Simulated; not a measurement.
Entries from a set of simulations; values are calculated unless marked as measured.

## ZnSe wire along [110], 36 atoms a period, H-terminated: bands along the axis

The cell holds 56 atoms: 20 H, 18 Zn and 18 Se. Cell: a = 24.398 Å, b = 23.586 Å, c = 4.185 Å, α = 90.0°, β = 90.0°, γ = 90.0°. Vacuum lies along a and b. The structure's axis is c.

* method: DFT PBE, plane waves, PAW; relaxation of a wire's period; PAW set soft_1 (and 1 further level or step)
* program: unnamed code
* settings of one run: cutoff 420 eV, 1×1×20 k-mesh, Fermi-Dirac occupations, smearing width 0.05 eV, PAW set soft 1
* cost: 3 runs, 2.8 h in all on 4 threads of Arm Neoverse V2, shared host (the runs of this entry)
* notes: Values taken over the cell’s volume include its vacuum.
* cell length, PBE: 4.185 Å
* ballistic conductance by band crossings, a lower bound, PBE: 3 G₀

Under PBE the cell's length is 4.18 Å, and the bands cross the Fermi level 3 times between Γ and Z, which gives a perfect wire at least 3 G₀ (opposite crossings within one step of the path cancel in such a count). Plain hydrogen on a compound's surface is a simple closure: it may leave surface states, and facets that end in unlike atoms put a field across the wire, both of which shrink the gap.

[Hosts, paths, dates, database ids (printed as entryN), source tags and the programs' standing remarks are cut or masked in the printed files.]
